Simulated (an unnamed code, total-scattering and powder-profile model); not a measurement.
**SrBe2Ge2: G(r) from the structure**

Space group I4/mmm (no. 139), a = 4.1451 Å, c = 10.1071 Å.

```csv
site,atom,x,y,z
2a,Sr,0,0,0
4e,Ge,0,0,0.3688
4d,Be,0,1/2,1/4
```

A made-up structure: cell and coordinates come from a PBE relaxation of a made-up starting structure.

Simulated PDF in the usual small-box form: Gaussian pair peaks weighted by bi bj/⟨b⟩² (atomic numbers for X-rays), the baseline −4πρ₀r, resolution damping and a Fourier cut at Qmax. Settings: neutron weights, Uiso Sr 0.0059, Ge 0.0059, Be 0.0076 Å², Qmax 35 Å⁻¹, Qdamp 0.006 Å⁻¹, Qbroad 0 Å⁻¹, δ₂ 2.5 Å², r up to 12.0 Å.

Q: Where are the maxima of G(r), and which pairs make the first ones?

| maximum (Å) | G (Å⁻²) | heaviest pairs near it |
| --- | --- | --- |
| 2.39 | 4.7 | Ge–Be 2.395 Å, 4 per Ge on average |
| 3.24 | 4.9 | Sr–Ge 3.217 Å, 8 per Sr on average; Sr–Be 3.268 Å, 8 per Sr on average |
| 3.77 | -0.1 | Ge–Ge 3.789 Å, 4 per Ge on average; Sr–Ge 3.727 Å, 2 per Sr on average |
| 4.17 | 1.0 | Ge–Ge 4.145 Å, 4 per Ge on average; Be–Be 4.145 Å, 4 per Be on average; Sr–Sr 4.145 Å, 4 per Sr on average |

Weights bi bj/⟨b⟩² an atom pair: Sr–Sr 0.81, Sr–Ge 0.95, Sr–Be 0.90, Ge–Ge 1.10, Ge–Be 1.05, Be–Be 1.00.

Further pairs under 3.3 Å, not among the heaviest above: Ge–Ge 2.653 Å, 1 per Ge; Be–Be 2.931 Å, 4 per Be.

Maxima of clear prominence from the shortest distance on, r in Å (G in Å⁻²): 2.39 (4.7), 3.24 (4.9), 3.77 (-0.1), 4.17 (1.0), 4.81 (2.4), 5.27 (0.2), 5.88 (4.6), 6.62 (3.8), 7.79 (2.3), 8.30 (5.1), 8.86 (1.9), 9.26 (0.6), 9.73 (-1.6), 10.07 (0.9), 10.59 (6.0), 10.94 (0.8), 11.71 (4.7).

r in Å, G in Å⁻²: 0.90 -0.7, 1.05 -0.8, 1.20 -0.9, 1.35 -1.0, 1.50 -1.1, 1.65 -1.2, 1.80 -1.3, 1.95 -1.4, 2.10 -1.5, 2.25 0.0, 2.40 4.7, 2.55 -0.2, 2.70 -1.1, 2.85 -0.5, 3.00 -0.1, 3.15 2.8, 3.30 3.6, 3.45 -1.6, 3.60 -1.9, 3.75 -0.2, 3.90 -1.4, 4.05 -0.4, 4.20 0.9, 4.35 0.2, 4.50 -1.6, 4.65 -0.9, 4.80 2.3, 4.95 -0.1, 5.10 -1.7, 5.25 0.2, 5.40 -1.2, 5.55 -1.6, 5.70 -0.1, 5.85 4.4, 6.00 2.4, 6.15 -1.5, 6.30 -1.3, 6.45 1.4, 6.60 3.8, 6.75 1.3, 6.90 -1.2, 7.05 -2.4, 7.20 -3.9, 7.35 -3.1, 7.50 -1.0, 7.65 1.4, 7.80 2.3, 7.95 -1.1, 8.10 -2.4, 8.25 4.3, 8.40 2.6, 8.55 -0.3, 8.70 0.8, 8.85 1.9, 9.00 0.0, 9.15 -0.2, 9.30 0.4, 9.45 -2.6, 9.60 -2.9, 9.75 -1.6, 9.90 -1.8, 10.05 0.9, 10.20 -1.7, 10.35 -2.0, 10.50 4.1, 10.65 5.2, 10.80 0.6, 10.95 0.7, 11.10 -0.8, 11.25 -1.8, 11.40 -2.1, 11.55 0.0, 11.70 4.7, 11.85 0.5, 12.00 -1.3

The run (unnamed code, cell relaxation, PBE, SrBe2Ge2, 5 atoms, k-mesh 9×9×9, cutoff 420 eV) took 11 s on 4 threads of Intel Xeon 6975P-C (Granite Rapids), shared host.

[Logs are printed without paths, hosts, clocks, repeated set-up lines and the standing remarks that a program may print on its own settings, such as how far it seeks lower states.]

[A formula made up here can match a known compound.]
